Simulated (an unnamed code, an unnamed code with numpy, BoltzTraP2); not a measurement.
# KNaF2 (invented, alpha-NaFeO2 type): band edges against volume, part 4 of 4

Aim: follow the gap, extrema and masses of KNaF2 (invented, alpha-NaFeO2 type) with volume. The cell was relaxed beforehand at this level; its volume lies 5.0 % under that of the starting entry.

unnamed code; DFT PBEsol, scalar-relativistic, plane waves, PAW.

So far, gap on the ground-state mesh (eV): step 2 (tighter thresholds) 6.08; step 6 (effective masses, V/V0 1.06) 5.81; step 9 (curvature at the band edges, V/V0 1.03) 5.94; step 12 (curvature at the band edges, V/V0 0.97) 6.23; step 15 (effective masses, V/V0 0.94) 6.39.

### Step 16. Another volume, V/V0 0.9

The next volume of the series.

The cell differs from the one that the last finished run ended in (a 6.035 → 5.932 Å, b 6.035 → 5.932 Å, c 6.035 → 5.932 Å).

File input.yaml:

```yaml
crystal:
  lattice:
    - [1.6888672972, 0.9750679887, 5.6027079779]
    - [-1.6888672972, 0.9750679887, 5.6027079779]
    - [0.0, -1.9501359773, 5.6027079779]
  atoms:
    - { symbol: Na, position: [1.0, 0.0, 0.0] }
    - { symbol: K, position: [0.5, 0.5, 0.5] }
    - { symbol: F, position: [0.2600061233, 0.2600061233, 0.2600061233] }
    - { symbol: F, position: [0.7399938767, 0.7399938767, 0.7399938767] }
kpoints:
  mp_grid: { grid: [9, 9, 9] }
hamiltonian:
  xc: pbesol
scf:
  occupations: { method: gaussian, width: 0.02 }
output:
  forces: true
  stress: true
  eigenvalues: true
relax:
  adjacent_minimum: "off"
  f_tol: 0.001
  max_steps: 60
  cell: { stress_tol: 0.02, fix: [volume] }
```

Started as:

```console
> dft run input.yaml --threads 4 --pin off --max-ram 8192MiB --backend cpu --events-out ev --progress --plain --runs-dir out
```

Numbers of over 12 decimals in the logs are rounded to 6 here.

The program printed:

```text
[...]
Crystal: 4 atoms, lattice volume = 55.358 Å³
Basis set: ecut = 420 eV, 1081 PW (Γ), FFT grids on a1−a3, a2−a3, a3, exchange–correlation on 48×48×80 points (8 copies of the dense FFT grid, shifted against one another)
Bands: 20, of which v1, the nominal top of the filled ones, is band 16 counted from 1 (15 counted from 0)
Symmetry: 12 space group operations
[...]
--- Relaxed structure (5 steps of the walk, 5 accepted, 2 SCFs on fresh bases) ---
[...]
cell:  # Å, volume = 55.3579 Å³
    - [1.683485, 0.971960, 5.638593]
    - [-1.683485, 0.971960, 5.638593]
    - [0, -1.943921, 5.638593]
  atoms:
    - { symbol: Na, position: [1.0, 0.0, 0.0] }
    - { symbol: K, position: [0.5, 0.5, 0.5] }
    - { symbol: F, position: [0.261207, 0.261207, 0.261207] }
    - { symbol: F, position: [0.738793, 0.738793, 0.738793] }
[key lines of the parts left out:]
SCF converged after 6 iterations
Free energy (F): -4597.807681 eV
Fermi energy:    5.610910 eV
P = ⅓ Tr σ = 5.2078 GPa (52.078 kbar)
```

Wall time 7.4 s (4 threads of Arm Neoverse V2, shared host); peak memory 0.4 GiB.

The relaxation ends with a largest force component of 2.6e-4 eV/Å.

### Step 17. Bands over the whole zone, V/V0 0.9

File input.yaml:

```yaml
crystal:
  lattice:
    - [1.6834846108, 0.9719602932, 5.6385928707]
    - [-1.6834846108, 0.9719602932, 5.6385928707]
    - [0.0, -1.9439205864, 5.6385928707]
  atoms:
    - { symbol: Na, position: [1.0, 0.0, 0.0] }
    - { symbol: K, position: [0.5, 0.5, 0.5] }
    - { symbol: F, position: [0.2612070663, 0.2612070663, 0.2612070663] }
    - { symbol: F, position: [0.7387929337, 0.7387929337, 0.7387929337] }
kpoints:
  mp_grid: { grid: [9, 9, 9] }
  band_path:
    path:
      - [[0.0, 0.0, 0.0], [0.5, 0.5, 0.5], [0.81352425, 0.18647575, 0.5]]
      - [[0.5, -0.18647575, 0.18647575], [0.5, 0.0, 0.0], [0.0, 0.0, 0.0], [0.34323787, -0.34323787, 0.0]]
      - [[0.65676213, 0.0, 0.34323787], [0.5, 0.0, 0.5], [0.0, 0.0, 0.0]]
    npoints: 8
hamiltonian:
  xc: pbesol
scf:
  occupations: { method: gaussian, width: 0.01 }
  n_extra_bands: 10
output:
  eigenvalues: true
  boltztrap: { nscf_kmesh: [18, 18, 18] }
checkpoint:
  read: start.run
  write: ck
  compress: false
  write_wavefunctions: false
  write_every: 100000
```

The program printed:

```text
[...]
Crystal: 4 atoms, lattice volume = 55.358 Å³
Basis set: ecut = 420 eV, 1093 PW (Γ), FFT grids on a1−a3, a2−a3, a3
Bands: 26, of which v1, the nominal top of the filled ones, is band 16 counted from 1 (15 counted from 0)
Symmetry: 12 space group operations
[...]
k-points: 85 of 729
[...]
--- Band table (eV; the first three rows and the last of 85) ---
  k-point 0: bands = [... 12 lower, 1.8482, 2.2301, 2.2301, 2.2977, 8.9243, 11.7758, 13.4210, 13.9370, ... 6 higher]
  k-point 1: bands = [... 12 lower, 1.8405, 2.0493, 2.2091, 2.2483, 9.3319, 11.9465, 12.9790, 14.2019, ... 6 higher]
  k-point 2: bands = [... 12 lower, 1.7821, 1.8105, 2.1343, 2.1652, 10.3420, 11.9043, 12.9094, 14.4552, ... 6 higher]
  k-point 84: bands = [... 12 lower, 1.9822, 2.0564, 2.0627, 2.0761, 10.6140, 11.0598, 12.4828, 13.5246, ... 6 higher]
[key lines of the parts left out:]
SCF converged after 3 iterations
Free energy (F): -4597.807723 eV
Fermi energy:    5.611005 eV
```

The job ended after 6.2 s (4 threads; peak memory 0.57 GiB).

Electronic bands along the path, in eV, zero at the Fermi level of the run; v1 is the highest filled band, c1 the lowest empty one:

| point | v4 | v3 | v2 | v1 | c1 | c2 | c3 |
| --- | --- | --- | --- | --- | --- | --- | --- |
| Γ | -3.76 | -3.38 | -3.38 | -3.31 | 3.31 | 6.17 | 7.81 |
| halfway | -3.71 | -3.54 | -3.44 | -3.44 | 3.81 | 5.96 | 7.20 |
| T | -3.58 | -3.58 | -3.57 | -3.57 | 4.73 | 5.28 | 6.67 |
| halfway | -3.78 | -3.70 | -3.50 | -3.43 | 6.07 | 6.12 | 7.02 |
| H2 | -4.08 | -3.99 | -3.57 | -3.52 | 6.65 | 7.10 | 8.32 |
| jump to H0 | -4.08 | -3.99 | -3.57 | -3.52 | 6.65 | 7.10 | 8.32 |
| halfway | -3.87 | -3.84 | -3.71 | -3.50 | 5.99 | 7.70 | 7.79 |
| L | -3.98 | -3.90 | -3.50 | -3.44 | 5.31 | 7.42 | 8.38 |
| halfway | -3.84 | -3.81 | -3.50 | -3.46 | 5.03 | 6.17 | 7.46 |
| Γ | -3.76 | -3.38 | -3.38 | -3.31 | 3.31 | 6.17 | 7.81 |
| halfway | -3.86 | -3.79 | -3.67 | -3.53 | 5.57 | 6.44 | 7.12 |
| S0 | -4.10 | -3.90 | -3.64 | -3.50 | 6.72 | 7.06 | 8.23 |
| jump to S2 | -4.10 | -3.90 | -3.64 | -3.50 | 6.72 | 7.06 | 8.23 |
| halfway | -4.00 | -3.90 | -3.65 | -3.47 | 5.67 | 7.90 | 8.23 |
| F | -3.83 | -3.75 | -3.65 | -3.54 | 5.17 | 8.14 | 8.16 |
| halfway | -3.79 | -3.74 | -3.56 | -3.53 | 5.14 | 6.37 | 7.18 |
| Γ | -3.76 | -3.38 | -3.38 | -3.31 | 3.31 | 6.17 | 7.81 |

The electronic bands as a text plot (rows in eV, shown from -4.8 to 6.7 only; labels by their first letter):

```
    6.4 |    +     +++++ +      +  ++++ +++ ++++++        ++++++
    6.0 |+++     ++++     +      ++    +           +            +
    5.5 |   ++++++         +++++++          +       ++   ++
    5.0 |     +++                 +                   +++  ++
    4.5 |   ++                     +       +                 +
    4.0 |                           +    ++                   +
    3.6 |+++                         ++ +                      +
    3.1 |                              +                        +
    2.6 |
    2.1 |
    1.7 |
    1.2 |
    0.7 |
    0.2 |
   -0.3 |
   -0.7 |
   -1.2 |
   -1.7 |
   -2.2 |
   -2.6 |
   -3.1 |*                           ****                      **
   -3.6 |********************************************************
   -4.1 |    **********************        *******************
   -4.6 |**** ***************************************************
         Γ   T        H|H    L         Γ         S|S   F        Γ
```

On this path the gap is direct, 6.63 eV, with the valence top at Γ and the conduction bottom at Γ.

### Step 18. Curvature at the band edges, V/V0 0.9

input.yaml, the sections that differ from step 17:

```yaml
kpoints:
  mp_grid: { grid: [9, 9, 9] }
output:
  eigenvalues: true
  eigenstates:
    kpoints:
      - [0.0, 0.0, 0.0]
      - [0.002143479, -0.002143479, 0.0]
      - [0.001237538, 0.001237538, -0.002475077]
      - [0.007179279, 0.007179279, 0.007179279]
      - [0.00239074, -0.000640597, -0.001750143]
      - [0.000640597, -0.00239074, 0.001750143]
      - [0.006592186, 0.003560848, 0.005076517]
      - [-0.003560848, -0.006592186, -0.005076517]
      [... 151 more points cut here ...]
# crystal, hamiltonian, scf, checkpoint: as in step 17
```

The program printed:

```text
[...]
Crystal: 4 atoms, lattice volume = 55.358 Å³
Basis set: ecut = 420 eV, 1093 PW (Γ), FFT grids on a1−a3, a2−a3, a3
Bands: 26, of which v1, the nominal top of the filled ones, is band 16 counted from 1 (15 counted from 0)
Symmetry: 12 space group operations
[...]
k-points: 85 of 729
[...]
--- Band table (eV; the first three rows and the last of 85) ---
  k-point 0: bands = [... 12 lower, 1.8482, 2.2301, 2.2301, 2.2977, 8.9243, 11.7758, 13.4210, 13.9370, ... 6 higher]
  k-point 1: bands = [... 12 lower, 1.8405, 2.0493, 2.2091, 2.2483, 9.3319, 11.9465, 12.9790, 14.2019, ... 6 higher]
  k-point 2: bands = [... 12 lower, 1.7821, 1.8105, 2.1343, 2.1652, 10.3420, 11.9043, 12.9094, 14.4552, ... 6 higher]
  k-point 84: bands = [... 12 lower, 1.9822, 2.0564, 2.0627, 2.0761, 10.6140, 11.0598, 12.4828, 13.5246, ... 6 higher]
[key lines of the parts left out:]
SCF converged after 3 iterations
Free energy (F): -4597.807723 eV
Fermi energy:    5.611005 eV
```

Run time: 2.6 s. Hardware: 4 threads; peak memory 0.38 GiB.

At V/V0 = 0.9 the gap is 6.63 eV, from Γ to Γ, against 6.39 eV (Γ to Γ) at 0.94.

### Step 19. Another volume, V/V0 0.85

The next volume of the series.

The cell differs from the one that the last finished run ended in (a 5.964 → 5.820 Å, b 5.964 → 5.820 Å, c 5.964 → 5.820 Å, α 32.8 → 33.1°, β 32.8 → 33.1°, γ 32.8 → 33.1°).

File input.yaml:

```yaml
crystal:
  lattice:
    - [1.6569942383, 0.9566660696, 5.4969711675]
    - [-1.6569942383, 0.9566660696, 5.4969711675]
    - [0.0, -1.9133321391, 5.4969711675]
  atoms:
    - { symbol: Na, position: [1.0, 0.0, 0.0] }
    - { symbol: K, position: [0.5, 0.5, 0.5] }
    - { symbol: F, position: [0.2600061233, 0.2600061233, 0.2600061233] }
    - { symbol: F, position: [0.7399938767, 0.7399938767, 0.7399938767] }
kpoints:
  mp_grid: { grid: [9, 9, 9] }
hamiltonian:
  xc: pbesol
scf:
  occupations: { method: gaussian, width: 0.02 }
output:
  forces: true
  stress: true
  eigenvalues: true
relax:
  adjacent_minimum: "off"
  f_tol: 0.001
  max_steps: 60
  cell: { stress_tol: 0.02, fix: [volume] }
```

The program printed:

```text
[...]
Crystal: 4 atoms, lattice volume = 52.282 Å³
Basis set: ecut = 420 eV, 1039 PW (Γ), FFT grids on a1−a3, a2−a3, a3, exchange–correlation on 48×48×80 points (8 copies of the dense FFT grid, shifted against one another)
Bands: 20, of which v1, the nominal top of the filled ones, is band 16 counted from 1 (15 counted from 0)
Symmetry: 12 space group operations
[...]
--- Relaxed structure (6 steps of the walk, 6 accepted, 2 SCFs on fresh bases) ---
[...]
cell:  # Å, volume = 52.2825 Å³
    - [1.647461, 0.951162, 5.560774]
    - [-1.647461, 0.951162, 5.560774]
    - [0, -1.902324, 5.560774]
  atoms:
    - { symbol: Na, position: [1.000000, -5.551115123125783e-17, 0.0] }
    - { symbol: K, position: [0.500000, 0.500000, 0.500000] }
    - { symbol: F, position: [0.261797, 0.261797, 0.261797] }
    - { symbol: F, position: [0.738203, 0.738203, 0.738203] }
[key lines of the parts left out:]
SCF converged after 6 iterations
Free energy (F): -4597.671314 eV
Fermi energy:    6.295246 eV
P = ⅓ Tr σ = 9.1993 GPa (91.993 kbar)
```

It took 8.2 s on 4 threads; peak memory 0.39 GiB.

The relaxation ends with a largest force component of 1.2e-4 eV/Å.

### Step 20. Bands over the whole zone, V/V0 0.85

File input.yaml:

```yaml
crystal:
  lattice:
    - [1.6474608366, 0.9511619575, 5.5607741538]
    - [-1.6474608366, 0.9511619575, 5.5607741538]
    - [0.0, -1.902323915, 5.5607741538]
  atoms:
    - { symbol: Na, position: [1.0, 0.0, 0.0] }
    - { symbol: K, position: [0.5, 0.5, 0.5] }
    - { symbol: F, position: [0.2617966068, 0.2617966068, 0.2617966068] }
    - { symbol: F, position: [0.7382033932, 0.7382033932, 0.7382033932] }
kpoints:
  mp_grid: { grid: [9, 9, 9] }
  band_path:
    path:
      - [[0.0, 0.0, 0.0], [0.5, 0.5, 0.5], [0.81382828, 0.18617172, 0.5]]
      - [[0.5, -0.18617172, 0.18617172], [0.5, 0.0, 0.0], [0.0, 0.0, 0.0], [0.34308586, -0.34308586, 0.0]]
      - [[0.65691414, 0.0, 0.34308586], [0.5, 0.0, 0.5], [0.0, 0.0, 0.0]]
    npoints: 8
hamiltonian:
  xc: pbesol
scf:
  occupations: { method: gaussian, width: 0.01 }
  n_extra_bands: 10
output:
  eigenvalues: true
  boltztrap: { nscf_kmesh: [18, 18, 18] }
checkpoint:
  read: start.run
  write: ck
  compress: false
  write_wavefunctions: false
  write_every: 100000
```

The program printed:

```text
[...]
Crystal: 4 atoms, lattice volume = 52.282 Å³
Basis set: ecut = 420 eV, 1051 PW (Γ), FFT grids on a1−a3, a2−a3, a3
Bands: 26, of which v1, the nominal top of the filled ones, is band 16 counted from 1 (15 counted from 0)
Symmetry: 12 space group operations
[...]
k-points: 85 of 729
[...]
--- Band table (eV; the first three rows and the last of 85) ---
  k-point 0: bands = [... 12 lower, 2.3208, 2.7442, 2.7442, 2.8204, 9.7702, 12.3956, 14.3163, 14.5706, ... 6 higher]
  k-point 1: bands = [... 12 lower, 2.3132, 2.5460, 2.7211, 2.7648, 10.1990, 12.5825, 13.6972, 14.8583, ... 6 higher]
  k-point 2: bands = [... 12 lower, 2.2719, 2.2829, 2.6371, 2.6731, 11.2437, 12.5305, 13.5974, 15.2574, ... 6 higher]
  k-point 84: bands = [... 12 lower, 2.4649, 2.5556, 2.5644, 2.5842, 11.4031, 11.9959, 13.1376, 14.1508, ... 6 higher]
[key lines of the parts left out:]
SCF converged after 3 iterations
Free energy (F): -4597.671350 eV
Fermi energy:    6.295332 eV
```

The job ended after 6.8 s (4 threads; peak memory 0.56 GiB; 26 s of CPU time).

### Step 21. Effective masses, V/V0 0.85

input.yaml, the sections that differ from step 20:

```yaml
kpoints:
  mp_grid: { grid: [9, 9, 9] }
output:
  eigenvalues: true
  eigenstates:
    kpoints:
      - [0.0, 0.0, 0.0]
      - [0.002097612, -0.002097612, 0.0]
      - [0.001211057, 0.001211057, -0.002422114]
      - [0.007080198, 0.007080198, 0.007080198]
      - [0.002339583, -0.000626889, -0.001712693]
      - [0.000626889, -0.002339583, 0.001712693]
      - [0.006489692, 0.00352322, 0.005006456]
      - [-0.00352322, -0.006489692, -0.005006456]
      [... 151 more points cut here ...]
# crystal, hamiltonian, scf, checkpoint: as in step 20
```

The program printed:

```text
[...]
Crystal: 4 atoms, lattice volume = 52.282 Å³
Basis set: ecut = 420 eV, 1051 PW (Γ), FFT grids on a1−a3, a2−a3, a3
Bands: 26, of which v1, the nominal top of the filled ones, is band 16 counted from 1 (15 counted from 0)
Symmetry: 12 space group operations
[...]
k-points: 85 of 729
[...]
--- Band table (eV; the first three rows and the last of 85) ---
  k-point 0: bands = [... 12 lower, 2.3208, 2.7442, 2.7442, 2.8204, 9.7702, 12.3956, 14.3163, 14.5706, ... 6 higher]
  k-point 1: bands = [... 12 lower, 2.3132, 2.5460, 2.7211, 2.7648, 10.1990, 12.5825, 13.6972, 14.8583, ... 6 higher]
  k-point 2: bands = [... 12 lower, 2.2719, 2.2829, 2.6371, 2.6731, 11.2437, 12.5305, 13.5974, 15.2574, ... 6 higher]
  k-point 84: bands = [... 12 lower, 2.4649, 2.5556, 2.5644, 2.5842, 11.4031, 11.9959, 13.1376, 14.1508, ... 6 higher]
[key lines of the parts left out:]
SCF converged after 3 iterations
Free energy (F): -4597.671350 eV
Fermi energy:    6.295332 eV
```

It took 2.5 s on 4 threads; peak memory 0.37 GiB.

At V/V0 = 0.85 the gap is 6.95 eV, from Γ to Γ, against 6.63 eV (Γ to Γ) at 0.9.

### Step 22. The series

This step: DFT PBEsol, scalar-relativistic, plane waves, PAW (unnamed code with numpy post-processing).

Series, by row:

| V/V0 | pressure (GPa) | gap (eV) | VBM | CBM | electron conductivity mass (m_e) | hole conductivity mass (m_e) |
| --- | --- | --- | --- | --- | --- | --- |
| 1.06 | -1.96 | 5.813 | Γ | Γ | 0.548 | 2.87 |
| 1.03 | -1.06 | 5.945 | Γ | Γ | 0.545 | 2.58 |
| 1 | 0 | 6.084 | Γ | Γ | 0.542 | 2.49 |
| 0.97 | 1.26 | 6.234 | Γ | Γ | 0.538 | 2.67 |
| 0.94 | 2.76 | 6.394 | Γ | Γ | 0.536 | 2.36 |
| 0.9 | 5.21 | 6.627 | Γ | Γ | 0.532 | 2.48 |
| 0.85 | 9.2 | 6.95 | Γ | Γ | 0.531 | 2.1 |

The gap by pressure:

| pressure (GPa) | gap (eV) |
| --- | --- |
| -1.96 | 5.81 |
| -1.06 | 5.94 |
| 0.00 | 6.08 |
| 1.26 | 6.23 |
| 2.76 | 6.39 |
| 5.21 | 6.63 |
| 9.20 | 6.95 |

### Step 23. What came out

| Quantity | Value |
| --- | --- |
| V/V0, first and last | 1.06 and 0.85 |
| pressure (GPa), first and last | -1.96 and 9.2 |
| gap (eV), first and last | 5.813 and 6.950 |
| electron conductivity mass (m_e), first and last | 0.548 and 0.531 |
| hole conductivity mass (m_e), first and last | 2.87 and 2.1 |

In words: A parabola through the 4 points from -2.0 to 1.3 GPa with the conduction minimum at Γ gives a gap of 6.08 eV and a slope of 126 meV/GPa at zero pressure. The gap opens with pressure over the whole range. A real crystal may change phase within this range. Semilocal functionals usually give gaps that are too small, and light masses that are too light along with them. The structure was built on a prototype and is not known to exist; its stability against other structures was not tested. Heavy hole masses rest on level differences of a few meV, which the changing plane-wave count disturbs at this cutoff; they can be off by a quarter.

[Launcher and loader lines and one remark on files are left out of these logs.]

[Logs are printed without paths, hosts, clocks, repeated set-up lines and the standing remarks that a program may print on its own settings, such as how far it seeks lower states.]

[Hosts, paths, dates, database ids (printed as entryN), source tags and the programs' standing remarks are cut or masked in the printed files.]
